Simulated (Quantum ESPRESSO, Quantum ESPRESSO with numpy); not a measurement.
# Strain and the band edges of Sr2SeO (invented, started as alpha-NaFeO2), part 2 of 2

Aim: how do the band edges of Sr2SeO (invented, started as alpha-NaFeO2) move and split under small strains? The cell was relaxed beforehand at this level; its volume lies 4.4 % under that of the starting entry.

Quantum ESPRESSO 7.5; DFT PBEsol, scalar-relativistic, plane waves, GBRV ultrasoft pseudopotentials.

So far. Step 2 (Ground state): At this level the gap is 1.81 eV on the k-mesh of the self-consistent run, which can miss the band edges. Step 3 (Effective masses): The refined gap is 1.772 eV, 43 meV under the value on the ground-state mesh, which misses an extremum.

### 9. Strained cell: along z, +1 %

bands.in

```
 &control
  verbosity = 'high'
    calculation='bands',
    prefix='x',
    outdir='./tmp',
    pseudo_dir='./pseudo',
 /
 &system
  nbnd = 24
    ibrav=0,
    nat=4,
    ntyp=3,
    ecutwfc=45.0,
    ecutrho=270.0,
    occupations='fixed',
 /
 &electrons
  diago_full_acc = .true.
  diago_thr_init = 1.0d-9
    conv_thr=1.0d-10,
    mixing_beta=0.7,
    electron_maxstep=100,
 /
 ATOMIC_SPECIES
 O      15.9990  O.upf
 Se     78.9710  Se.upf
 Sr     87.6200  Sr.upf
CELL_PARAMETERS angstrom
     1.982431184    1.144557177    6.709825561
    -1.982431184    1.144557177    6.709825561
     0.000000000   -2.289114355    6.709825561
ATOMIC_POSITIONS crystal
 O      0.000000000   0.000000000   0.000000000
 Se     0.500000000   0.500000000   0.500000000
 Sr     0.263300828   0.263300828   0.263300828
 Sr     0.736699172   0.736699172   0.736699172
K_POINTS crystal
 5
   0.000000000  0.500000000  0.500000000 1
   0.500000000  0.000000000  0.500000000 1
   0.500000000  0.500000000  0.000000000 1
   0.000000000  0.000000000  0.000000000 1
   0.000000000  0.000000000  0.000000000 1
```

Launch:

```sh
> OMP_NUM_THREADS=1 mpirun -n 4 pw.x -nk 4 -in bands.in > bands.out
```

The program printed:

```text
[banner, memory and clock lines left out]
Program PWSCF v.7.5

     Atomic positions and unit cell read from directory:
     ./tmp/x.save/

     Message from routine setup:
     using ibrav=0 with symmetry is DISCOURAGED, use correct ibrav instead

     G-vector sticks info

     bravais-lattice index     =            0
     lattice parameter (alat)  =      13.3973  a.u.
     unit-cell volume          =     616.4455 (a.u.)^3
     number of atoms/cell      =            4
     number of atomic types    =            3
     number of electrons       =        32.00
[...]
9.3393  12.5773  12.6536  13.2611  14.0418  14.1638  14.2791  14.6561

          k = 0.8940-0.5162 0.3522 (  3144 PWs)   bands (ev):

[...]
k = 0.0000 1.0324 0.3522 (  3144 PWs)   bands (ev):

[...]
k = 0.0000 0.0000 0.0000 (  3105 PWs)   bands (ev):

[...]
[... levels at further points cut ...]
          k = 0.0000 0.0000 0.0000 (  3105 PWs)   bands (ev):

[...]
-7.6788  -3.6918   4.3129   5.4397   5.4397   6.6682   7.5841   7.5841
     9.7363  11.6848  11.7393  11.7393  12.4737  13.1265  13.1265  13.5988

     XML data file, pseudopotentials, collected wavefunctions
```

Run time: 5.4 s. Hardware: 4 MPI ranks of Arm Neoverse V2, shared host; peak memory 0.18 GiB; 21 s of CPU time.

From the highest filled level of the list; bands 1 to 16 are filled. Levels at the listed points:

| k1 | k2 | k3 | band 14 (eV) | band 15 (eV) | band 16 (eV) | band 17 (eV) | band 18 (eV) | band 19 (eV) |
| --- | --- | --- | --- | --- | --- | --- | --- | --- |
| 0 | 0.5 | 0.5 | -1.909 | -1.216 | -0.5998 | 1.755 | 4.993 | 5.069 |
| 0.5 | 0 | 0.5 | -1.909 | -1.216 | -0.5998 | 1.755 | 4.993 | 5.069 |
| 0.5 | 0.5 | 0 | -1.909 | -1.216 | -0.5998 | 1.755 | 4.993 | 5.069 |
| 0 | 0 | 0 | -0.9159 | 0 | 0 | 2.152 | 4.101 | 4.155 |
| 0 | 0 | 0 | -0.9159 | 0 | 0 | 2.152 | 4.101 | 4.155 |

### 10. Ground state of the strained cell: along z, -1 %

The opposite sign, so that central differences cancel the even orders.

The cell differs from the one that the last finished run ended in (a 7.090 → 6.964 Å, b 7.090 → 6.964 Å, c 7.090 → 6.964 Å, α 32.5 → 33.1°, β 32.5 → 33.1°, γ 32.5 → 33.1°).

relax.in

```
 &control
    calculation='relax',
    prefix='x',
    outdir='./tmp',
    pseudo_dir='./pseudo',
    tprnfor=.true.,
    tstress=.true.,
    forc_conv_thr=1.5d-04,
    etot_conv_thr=1.0d-06,
    nstep=40,
 /
 &system
    ibrav=0,
    nat=4,
    ntyp=3,
    ecutwfc=45.0,
    ecutrho=270.0,
    occupations='fixed',
    nbnd=18,
 /
 &electrons
    conv_thr=1.0d-10,
    mixing_beta=0.7,
    electron_maxstep=100,
 /
 &ions
 /
ATOMIC_SPECIES
 O      15.9990  O.upf
 Se     78.9710  Se.upf
 Sr     87.6200  Sr.upf
CELL_PARAMETERS angstrom
     1.982431184    1.144557177    6.576957729
    -1.982431184    1.144557177    6.576957729
     0.000000000   -2.289114355    6.576957728
ATOMIC_POSITIONS crystal
 O      0.000000000   0.000000000   0.000000000
 Se     0.500000000   0.500000000   0.500000000
 Sr     0.263458745   0.263458745   0.263458745
 Sr     0.736541255   0.736541255   0.736541255
K_POINTS automatic
 6 6 6 0 0 0
```

Launch:

```sh
> OMP_NUM_THREADS=1 mpirun -n 4 pw.x -nk 4 -in relax.in > relax.out
```

The program printed:

```text
[banner, memory and clock lines left out]
Program PWSCF v.7.5

     Message from routine setup:
     using ibrav=0 with symmetry is DISCOURAGED, use correct ibrav instead

     G-vector sticks info

     bravais-lattice index     =            0
     lattice parameter (alat)  =      13.1599  a.u.
     unit-cell volume          =     604.2387 (a.u.)^3
     number of atoms/cell      =            4
     number of atomic types    =            3
     number of electrons       =        32.00
[...]
bfgs converged in   5 scf cycles and   4 bfgs steps
     (criteria: energy <  1.0E-06 Ry, force <  1.5E-04 Ry/Bohr)

     End of BFGS Geometry Optimization

     Final energy             =    -216.1753846824 Ry

     File ./tmp/x.bfgs deleted, as requested
Begin final coordinates

ATOMIC_POSITIONS (crystal)
[...]
Sr               0.2636118799        0.2636118799        0.2636118799
Sr               0.7363881201        0.7363881201        0.7363881201
End final coordinates

     XML data file, charge density, pseudopotentials, collected wavefunctions
[key lines of the parts left out:]
!    total energy              =    -216.17538468 Ry
convergence has been achieved in   6 iterations
```

Run time: 82 s. Hardware: 4 MPI ranks; peak memory 0.18 GiB.

No atom moved by 0.005 Å in the relaxation.

### 11. Strained cell: along z, -1 %

bands.in: that of step 9 with these lines changed.

```diff
@@ -28,5 +28,5 @@
 CELL_PARAMETERS angstrom
-     1.982431184    1.144557177    6.709825561
-    -1.982431184    1.144557177    6.709825561
-     0.000000000   -2.289114355    6.709825561
+     1.982431184    1.144557177    6.576957729
+    -1.982431184    1.144557177    6.576957729
+     0.000000000   -2.289114355    6.576957728
 ATOMIC_POSITIONS crystal
@@ -34,4 +34,4 @@
  Se     0.500000000   0.500000000   0.500000000
- Sr     0.263300828   0.263300828   0.263300828
- Sr     0.736699172   0.736699172   0.736699172
+ Sr     0.263611880   0.263611880   0.263611880
+ Sr     0.736388120   0.736388120   0.736388120
 K_POINTS crystal
```

Launch:

```sh
> OMP_NUM_THREADS=1 mpirun -n 4 pw.x -nk 4 -in bands.in > bands.out
```

The program printed:

```text
[banner, memory and clock lines left out]
Program PWSCF v.7.5

     Atomic positions and unit cell read from directory:
     ./tmp/x.save/

     Message from routine setup:
     using ibrav=0 with symmetry is DISCOURAGED, use correct ibrav instead

     G-vector sticks info

     bravais-lattice index     =            0
     lattice parameter (alat)  =      13.1599  a.u.
     unit-cell volume          =     604.2387 (a.u.)^3
     number of atoms/cell      =            4
     number of atomic types    =            3
     number of electrons       =        32.00
[...]
9.5245  12.8910  12.9759  13.5956  14.4148  14.4334  14.4428  15.0350

          k = 0.8782-0.5070 0.3529 (  3082 PWs)   bands (ev):

[...]
k = 0.0000 1.0141 0.3529 (  3082 PWs)   bands (ev):

[...]
k = 0.0000 0.0000 0.0000 (  2985 PWs)   bands (ev):

[...]
[... levels at further points cut ...]
          k = 0.0000 0.0000 0.0000 (  2985 PWs)   bands (ev):

[...]
-7.4579  -3.4988   4.4910   5.5823   5.5823   6.9269   7.7393   7.7393
    10.1111  11.8883  11.8883  11.9526  12.7841  13.3780  13.3780  13.9588

     XML data file, pseudopotentials, collected wavefunctions
```

The job ended after 5.2 s (4 MPI ranks; peak memory 0.18 GiB).

From the highest filled level of the list; bands 1 to 16 are filled. Levels at the listed points:

```csv
k1,k2,k3,band 14 (eV),band 15 (eV),band 16 (eV),band 17 (eV),band 18 (eV),band 19 (eV)
0,0.5,0.5,-1.823,-1.14,-0.5981,1.785,5.152,5.237
0.5,0,0.5,-1.823,-1.14,-0.5981,1.785,5.152,5.237
0.5,0.5,0,-1.823,-1.14,-0.5981,1.785,5.152,5.237
0,0,0,-0.8123,0,0,2.372,4.149,4.149
0,0,0,-0.8123,0,0,2.372,4.149,4.149
```

### 12. Deformation potentials

Levels of different cells share no zero. Differences between bands need none; single edges are taken against the potential at the nuclei and a deep semicore band.

This step: DFT PBEsol, scalar-relativistic, plane waves, GBRV ultrasoft pseudopotentials (Quantum ESPRESSO with numpy post-processing).

This step gave:

```yaml
modulus_for_uniform_scaling_voigt: 61.4 GPa
conduction_volume_potential: 4.508 eV, from the deepest semicore band
valence_volume_potential: 1.787 eV, from the deepest semicore band
bulk_modulus: 61.4 GPa
volume_deformation_potential_of_the_gap: 2.721 eV, dE_gap/dlnV
pressure_coefficient_of_the_gap: -45.5 meV/GPa
```

Central differences at +-0.01; hydro per unit volume strain; mean over a degenerate set; potential at the nuclei: smooth potential under a Gaussian of 0.2 Å, mean over atoms; neither reference gives absolute potentials. Deformation, by row:

```csv
strain,band,point,kx (Å⁻¹),ky (Å⁻¹),kz (Å⁻¹),"dE/d(strain), from the electrostatic potential at the nuclei (eV)",the same from the deepest semicore band (eV),lowest branch less the mean (eV),highest branch less the mean (eV)
hydro,conduction,F,-0.792,-0.457,0.315,3.563,4.508,-,-
hydro,conduction,Γ,0,0,0,-2.857,-1.912,-,-
hydro,valence,Γ,0,0,0,0.842,1.787,0,0
zz,conduction,F,-0.792,-0.457,0.315,3.572,4.465,-,-
zz,conduction,Γ,0,0,0,-5.91,-5.017,-,-
zz,valence,Γ,0,0,0,5.07,5.964,0,0
```

One per cent more volume, by uniform scaling, moves the gap of 1.77 eV by +27 meV.

### 13. Ground state of the strained cell: along x, +1 %

A run of this session that gave no result, listed at the end.

This step: DFT PBEsol, scalar-relativistic, plane waves, GBRV ultrasoft pseudopotentials (Quantum ESPRESSO 7.5).

The cell differs from the one that the last finished run ended in (a 6.964 → 7.032 Å, b 6.964 → 7.032 Å, c 6.964 → 7.027 Å, α 33.1 → 32.8°, β 33.1 → 32.8°).

relax.in: that of step 10 with these lines changed.

```diff
@@ -32,5 +32,5 @@
 CELL_PARAMETERS angstrom
-     1.982431184    1.144557177    6.576957729
-    -1.982431184    1.144557177    6.576957729
-     0.000000000   -2.289114355    6.576957728
+     2.002255495    1.144557177    6.643391645
+    -2.002255495    1.144557177    6.643391645
+     0.000000000   -2.289114355    6.643391645
 ATOMIC_POSITIONS crystal
```

Launch:

```sh
> OMP_NUM_THREADS=1 mpirun -n 4 pw.x -nk 4 -in relax.in > relax.out
```

The program printed:

```text
[banner, memory and clock lines left out]
Program PWSCF v.7.5

     Message from routine setup:
     using ibrav=0 with symmetry is DISCOURAGED, use correct ibrav instead

     G-vector sticks info

     bravais-lattice index     =            0
     lattice parameter (alat)  =      13.2892  a.u.
     unit-cell volume          =     616.4455 (a.u.)^3
     number of atoms/cell      =            4
     number of atomic types    =            3
     number of electrons       =        32.00
     number of Kohn-Sham states=           18
     kinetic-energy cutoff     =      45.0000  Ry
     charge density cutoff     =     270.0000  Ry
     scf convergence threshold =      1.0E-10
     mixing beta               =       0.7000
     number of iterations used =            8  plain     mixing
     energy convergence thresh.=      1.0E-06
     force convergence thresh. =      1.5E-04
     Exchange-correlation= SLA  PW   PSX  PSC
                           (   1   4  10   8   0   0   0)
     nstep                     =           40

     celldm(1)=  13.289181  celldm(2)=   0.000000  celldm(3)=   0.000000
     celldm(4)=   0.000000  celldm(5)=   0.000000  celldm(6)=   0.000000

     crystal axes: (cart. coord. in units of alat)
               a(1) = (   0.284721   0.162756   0.944693 )
               a(2) = (  -0.284721   0.162756   0.944693 )
               a(3) = (   0.000000  -0.325513   0.944693 )

     reciprocal axes: (cart. coord. in units 2 pi/alat)
               b(1) = (  1.756103  1.024025  0.352848 )
               b(2) = ( -1.756103  1.024025  0.352848 )
               b(3) = (  0.000000 -2.048050  0.352848 )

     PseudoPot. # 1 for O  read from file:
     ./pseudo/O.upf
     Pseudo is Ultrasoft + core correction, Zval =  6.0
     Using radial grid of  737 points,  5 beta functions with:
                l(1) =   0
                l(2) =   0
                l(3) =   1
[...]
Q(r) pseudized with  8 coefficients,  rinner =    0.900   0.900   0.900
                                                       0.900   0.900

     PseudoPot. # 2 for Se read from file:
     ./pseudo/Se.upf
     Pseudo is Ultrasoft + core correction, Zval =  6.0
     Using radial grid of  877 points,  6 beta functions with:
[...]
Q(r) pseudized with  8 coefficients,  rinner =    1.300   1.300   1.300
                                                       1.300   1.300

     PseudoPot. # 3 for Sr read from file:
     ./pseudo/Sr.upf
     Pseudo is Ultrasoft + core correction, Zval = 10.0
     Using radial grid of  883 points,  6 beta functions with:
[...]
l(5) =   2
                l(6) =   2
     Q(r) pseudized with  6 coefficients,  rinner =    1.400   1.400   1.400
                                                       1.400   1.400

[...]
k =-0.0000 1.3654-0.0588 (  3140 PWs)   bands (ev):

[...]
k =-0.2927-0.1707 0.2940 (  3133 PWs)   bands (ev):

[...]
k = 0.5854 0.0000 0.0000 (  3142 PWs)   bands (ev):

[...]
k =-0.0000 1.3654 0.1176 (  3144 PWs)   bands (ev):

[...]
k =-0.0000 1.0240 0.1764 (  3148 PWs)   bands (ev):

[...]
k = 1.1707-0.3413 0.0588 (  3148 PWs)   bands (ev):

[...]
k = 1.1707-0.6827 0.1176 (  3147 PWs)   bands (ev):

[...]
k = 1.1707 1.0240-0.1764 (  3150 PWs)   bands (ev):

[...]
k = 0.0000-1.3654-0.2940 (  3149 PWs)   bands (ev):

[...]
k = 0.0000-1.7067-0.2352 (  3143 PWs)   bands (ev):

[...]
10.4875  11.5722

          k = 0.0000 0.0000-0.5293 (  3112 PWs)   bands (ev):

   -26.3200 -26.2579  -9.3871  -8.4614  -8.2669  -8.2557  -8.1892  -8.1874
    -7.5225  -3.6875   5.1377   5.2542   5.5228   5.5358   7.2588   7.3199
    10.7584  11.6996

     highest occupied, lowest unoccupied level (ev):     7.5465    9.3217

!    total energy              =    -216.17545004 Ry
     estimated scf accuracy    <          8.6E-13 Ry

     The total energy is the sum of the following terms:
     one-electron contribution =     -37.53991492 Ry
     hartree contribution      =      32.89312289 Ry
     xc contribution           =     -73.14343489 Ry
     ewald contribution        =    -138.38522312 Ry

     convergence has been achieved in   6 iterations

[...]
Forces acting on atoms (cartesian axes, Ry/au):

[...]
atom    3 type  3   force =    -0.00000000   -0.00000758    0.00021198
     atom    4 type  3   force =     0.00000000    0.00000758   -0.00021198

     Total force =     0.000300     Total SCF correction =     0.000002

     Computing stress (Cartesian axis) and pressure

     negative rho (up, down):  1.322E-01 0.000E+00
          total   stress  (Ry/bohr**3)                   (kbar)     P=       -5.67
[...]
-0.00000000  -0.00003008   0.00000116           -0.00       -4.42        0.17
   0.00000000   0.00000116  -0.00002467            0.00        0.17       -3.63

     Energy error            =      5.6E-07 Ry
     Gradient error          =      2.1E-04 Ry/Bohr

     number of scf cycles    =   9
     number of bfgs steps    =   8

     energy             old  =    -216.1754494815 Ry
     energy             new  =    -216.1754500395 Ry

     CASE: energy            _new < energy            _old

     new trust radius        =       0.0008798288 bohr
     new conv_thr            =            1.0E-12 Ry

ATOMIC_POSITIONS (crystal)
[...]
Sr               0.2615361598        0.2615361598        0.2670710617
Sr               0.7384638402        0.7384638402        0.7329289383

     Writing config-only to output data dir ./tmp/x.save/ :
     XML data file
     NEW-OLD atomic charge density approx. for the potential

     Check: negative core charge=   -0.000001

     negative rho (up, down):  1.322E-01 0.000E+00

     per-process dynamical memory:   127.3 Mb

     Self-consistent Calculation

     iteration #  1     ecut=    45.00 Ry     beta= 0.70
     Davidson diagonalization with overlap
```

It took 4.5 min on 4 MPI ranks; peak memory 0.18 GiB.

The run was cut off at the time limit before the relaxation met all its tests.

### 14. Outcome

* modulus for uniform scaling (Voigt): 61.4 GPa
* conduction volume potential: 4.508 eV, from the deepest semicore band
* valence volume potential: 1.787 eV, from the deepest semicore band
* bulk modulus: 61.4 GPa
* volume deformation potential of the gap: 2.721 eV, dE_gap/dlnV
* pressure coefficient of the gap: -45.5 meV/GPa

In words: The gap changes by 2.72 eV per unit of uniform volume strain, and by -46 meV per GPa of hydrostatic pressure. Uniform shrinking of the cell narrows the gap. Differences between bands need no reference. Shifts of a single edge depend on the reference, and neither one used here is absolute. Spin–orbit coupling is left out, which can shift and split bands of the heavier elements. The structure was built on a prototype and is not known to exist; its stability against other structures was not tested.

[Launcher and loader lines and one remark on files are left out of these logs.]

[Logs are printed without paths, hosts, clocks, repeated set-up lines and the standing remarks that a program may print on its own settings, such as how far it seeks lower states.]

[Hosts, paths, dates, database ids (printed as entryN), source tags and the programs' standing remarks are cut or masked in the printed files.]
